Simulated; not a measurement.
## Ionisation potential and electron affinity of WSe2 (2H monolayer)

Wanted: ionisation potential and electron affinity of WSe2 (2H monolayer) from density functionals and G0W0.

Program: an electronic-structure code. Level of theory: density functionals and G0W0, plane waves, PAW, Coulomb interaction cut off across the vacuum. Results are calculated unless marked as measured.

Most raw output is cut from this account.

### Step 1. Starting point

The cell holds 3 atoms: 1 W and 2 Se. Its edges and angles: a = 3.285 Å, b = 3.285 Å, c = 29.900 Å, α = 90.0°, β = 90.0°, γ = 120.0°. Vacuum lies along c.

As a file:

```cif
data_structure
_symmetry_space_group_name_H-M 'P 1'
_symmetry_Int_Tables_number 1
_cell_length_a 3.2850
_cell_length_b 3.2850
_cell_length_c 29.9000
_cell_angle_alpha 90.000
_cell_angle_beta 90.000
_cell_angle_gamma 120.000
_cell_volume 279.43
loop_
_atom_site_label
_atom_site_type_symbol
_atom_site_fract_x
_atom_site_fract_y
_atom_site_fract_z
_atom_site_occupancy
W1 W 0.33333 0.66667 0.50000 1
Se2 Se 0.66667 0.33333 0.55635 1
Se3 Se 0.66667 0.33333 0.44365 1
```

The structure was relaxed with PBE-D3(BJ). In the band run's own cell and settings the largest force is 0.12 eV/Å. The runs that relaxed it are not among those shown. Spin-orbit coupling is left out unless a step names it. The default PAW set here is soft_2. Its files were made with PBE. The Coulomb interaction is cut off across the vacuum.

### Step 2. PBE, 6×6×1 mesh

The cheap functional maps the bands first; the places of the edges decide which points the dearer methods must see.

This step: DFT, PBE, plane waves, PAW.

File input.yaml:

```yaml
crystal:
  lattice:
    - [3.2849898765, 0.0, 0.0]
    - [-1.6424949383, 2.8448846842, 0.0]
    - [0.0, 0.0, 29.9]
  atoms:
    - { symbol: W, position: [0.3333333333, 0.6666666667, 0.5] }
    - { symbol: Se, position: [0.6666666667, 0.3333333333, 0.5563492706] }
    - { symbol: Se, position: [0.6666666667, 0.3333333333, 0.4436507294] }
  periodic: [true, true, false]
kpoints:
  mp_grid: { grid: [6, 6, 1] }
  band_path:
    path:
      - [0, 0, 0]
      - [0.5, 0, 0]
      - [0.3333333333333, 0.3333333333333, 0]
      - [0, 0, 0]
    npoints: 10
hamiltonian:
  xc: pbe
scf:
  occupations: { method: fermi_dirac, width: 0.02 }
  n_extra_bands: 5
output:
  eigenvalues: true
  forces: true
  stress: true
  write_density: true
  write_potential: true
  elf: true
  volumetric_format: npy
```

Started as:

```bash
dft run input.yaml --threads 3 --pin off --max-ram 92160MiB --backend cuda --events-out ev --progress --plain --runs-dir out --devices 1 --max-vram 13GiB  # rebuilt from the run's record
```

Elapsed: 8.4 s, on 1 × NVIDIA H100 80GB HBM3 (shared by 6 runs) with 3 threads of AMD EPYC 7R13 (Zen 3), shared host; peak memory 1 GiB.

This step gave:

```
filled bands                    : 23
gap                             : 1.652 eV
valence top at                  : K
conduction bottom at            : k = (0.167, 0.167, 0.000)
least direct gap                : 1.673 eV
cell height                     : 29.9 Å
thickness between outer atoms   : 3.370 Å
ionisation potential (top face) : 5.054 eV
electron affinity (top face)    : 3.402 eV
```

The gap is indirect, with the least direct gap 0.02 eV higher.

Table of planar mean of the electrostatic potential energy by height above the sheet's middle:

| height above the sheet's middle (Å) | planar mean of the electrostatic potential energy (eV) |
| --- | --- |
| -5.5 | -8.9e-4 |
| -5.0 | -0.00332 |
| -4.5 | -0.0131 |
| -4.0 | -0.0557 |
| -3.5 | -0.242 |
| -3.0 | -1.06 |
| -2.5 | -5.04 |
| -2.0 | -9.27 |
| -1.5 | -10.1 |
| -1.0 | -10.8 |
| -0.5 | -15.9 |
| 0.0 | -21.3 |
| 0.5 | -15.9 |
| 1.0 | -10.8 |
| 1.5 | -10.1 |
| 2.0 | -9.27 |
| 2.5 | -5.04 |
| 3.0 | -1.06 |
| 3.5 | -0.242 |
| 4.0 | -0.0557 |
| 4.5 | -0.0131 |
| 5.0 | -0.00332 |
| 5.5 | -8.9e-4 |

### Step 3. HSE06, 6×6×1 mesh

The screened hybrid is the usual rung above semilocal functionals: a quarter of exact exchange, cut off beyond a few ångström.

This step: DFT, HSE06, plane waves, PAW.

File input.yaml:

```yaml
crystal:
  lattice:
    - [3.2849898765, 0.0, 0.0]
    - [-1.6424949383, 2.8448846842, 0.0]
    - [0.0, 0.0, 29.9]
  atoms:
    - { symbol: W, position: [0.3333333333, 0.6666666667, 0.5] }
    - { symbol: Se, position: [0.6666666667, 0.3333333333, 0.5563492706] }
    - { symbol: Se, position: [0.6666666667, 0.3333333333, 0.4436507294] }
  periodic: [true, true, false]
kpoints:
  mp_grid: { grid: [6, 6, 1] }
  band_path:
    path:
      - [0.0, 0.0, 0.0]
      - [0.5, 0.0, 0.0]
      - [0.3333333333, 0.3333333333, 0.0]
      - [0.1666666667, 0.1666666667, 0.0]
    npoints: 1
hamiltonian:
  xc: hse06
scf:
  occupations: { method: fixed }
  n_extra_bands: 5
output:
  eigenvalues: true
```

It took 21 s on 1 × NVIDIA H100 80GB HBM3 (shared by 6 runs) with 3 threads; peak memory 1.4 GiB.

This step gave:

| Item | Value |
| --- | --- |
| gap | 2.153 eV |
| valence top at | K |
| conduction bottom at | K |
| least direct gap | 2.153 eV |
| cell height | 29.9 Å |
| thickness between outer atoms | 3.370 Å |
| ionisation potential (top face) | 5.440 eV |
| electron affinity (top face) | 3.287 eV |
| exact-exchange fraction | 0.25 |

The gap stands +0.50 eV against PBE, and the conduction bottom moves to (0.333, 0.333, 0.000).

### Step 4. G0W0@PBE, 247 bands, 9×9×1 mesh

G0W0 replaces the xc potential by the self-energy, built once from these orbitals. Only a window of levels is corrected, while the sums run over the empty bands that the input names.

This step: G0W0 on PBE, plane waves, PAW.

File input.yaml:

```yaml
crystal:
  lattice:
    - [3.2849898765, 0.0, 0.0]
    - [-1.6424949383, 2.8448846842, 0.0]
    - [0.0, 0.0, 29.9]
  atoms:
    - { symbol: W, position: [0.3333333333, 0.6666666667, 0.5] }
    - { symbol: Se, position: [0.6666666667, 0.3333333333, 0.5563492706] }
    - { symbol: Se, position: [0.6666666667, 0.3333333333, 0.4436507294] }
  periodic: [true, true, false]
kpoints:
  mp_grid: { grid: [9, 9, 1] }
hamiltonian:
  xc: pbe
scf:
  occupations: { method: fixed }
gw:
  n_empty_bands: 224
  ecut_chi: 50
  qp_bands: [v2, c2]
  qp_kpoints: band_edges
  screening: { model: contour_deformation }
```

It took 28 s on 1 × NVIDIA H100 80GB HBM3 (shared by 6 runs) with 3 threads; peak memory 1.5 GiB.

Numbers from this step:

| Item | Value |
| --- | --- |
| bands summed | 247 |
| plane waves in the screening matrix | 197 |
| G0W0 gap on the mesh | 2.383 eV |
| k of the valence top | 0.3333, 0.3333, 0 |
| k of the conduction bottom | 0.1111, 0.2222, 0 |
| starting gap on the mesh | 1.675 eV |
| least direct G0W0 gap on the computed points | 2.442 eV |

The gap on the mesh goes from 1.67 eV to 2.38 eV, a correction of +0.71 eV, though a band edge has moved to another state. The start differs from the 1.65 eV found before because this mesh misses an edge.

### Step 5. G0W0@PBE, 564 bands, 9×9×1 mesh

Bands and screening cutoff are moved together, since each hides the error of the other.

Edit input.yaml of step 4 so:

```diff
@@ -16,5 +16,6 @@
   occupations: { method: fixed }
+  convergence: { dr2_threshold: 1.0e-10 }
 gw:
-  n_empty_bands: 224
-  ecut_chi: 50
+  n_empty_bands: 541
+  ecut_chi: 90.0
   qp_bands: [v2, c2]
```

Elapsed: 1.9 min, on 1 × NVIDIA H100 80GB HBM3 (shared by 6 runs) with 3 threads; peak memory 2.5 GiB; 3.1 min of CPU time.

Numbers from this step:

```
bands summed                                 : 564
plane waves in the screening matrix          : 581
G0W0 gap on the mesh                         : 2.411 eV
k of the valence top                         : 0.3333, 0.3333, 0
k of the conduction bottom                   : 0.1111, 0.2222, 0
starting gap on the mesh                     : 1.675 eV
least direct G0W0 gap on the computed points : 2.429 eV
```

Against the run with 9×9×1 mesh, 224 empty bands, screening to 50 eV, the gap moves by +0.03 eV.

### Step 6. Edges on one scale

Energies in eV below the vacuum level of the top face. Times are wall times on 1 × NVIDIA H100 80GB HBM3 (shared by 6 runs) with 3 threads of AMD EPYC 7R13 (Zen 3), shared host, good to a factor of about two.

| level | mesh | ionisation potential | electron affinity | difference | time |
| --- | --- | --- | --- | --- | --- |
| PBE | 6×6×1 | 5.05 | 3.40 | 1.65 | 8.4 s |
| HSE06 | 6×6×1 | 5.44 | 3.29 | 2.15 | 21 s |
| G0W0@PBE, 247 bands | 9×9×1 | 5.07 | 2.69 | 2.38 | 28 s |
| G0W0@PBE, 564 bands | 9×9×1 | 5.35 | 2.93 | 2.41 | 1.9 min |

### Step 7. What came out

| Item | Value |
| --- | --- |
| PBE | IP 5.05 eV, EA 3.40 eV |
| HSE06 | IP 5.44 eV, EA 3.29 eV |
| G0W0@PBE, 564 bands (short of the band limit) | IP 5.35 eV, EA 2.93 eV |
| estimated G0W0 limit | IP 5.56 eV, EA 3.13 eV |
| known limits | not at the basis limit; coarse mesh for a sheet; no spin-orbit coupling |

From 247 to 564 bands the ionisation potential grows by +0.28 eV while the gap changes by +0.03 eV. A line in one over the bands estimates limits of 5.56 eV and 3.13 eV. Absolute G0W0 levels, the valence edge above all, usually converge more slowly with bands than the gap, and all values hold for this one mesh. The mesh in the plane is coarse for a sheet; gap and any exciton binding can still move on denser ones. The many-body steps are scalar-relativistic: spin-orbit coupling is not in them.

[Paths, hosts, dates, memory and timing lines, banners, echoed tables and standing remarks are left out of the program output.]

[Logs are printed without paths, hosts, clocks, repeated set-up lines and the standing remarks that a program may print on its own settings, such as how far it seeks lower states.]

[Runs of the session that timed out or met a known fault of the program may be left out.]

[Cells called generated may have been cut or substituted from an entry of the Crystallography Open Database or the Materials Project.]

[Hosts, paths, dates, database ids (printed as entryN), source tags and the programs' standing remarks are cut or masked in the printed files.]
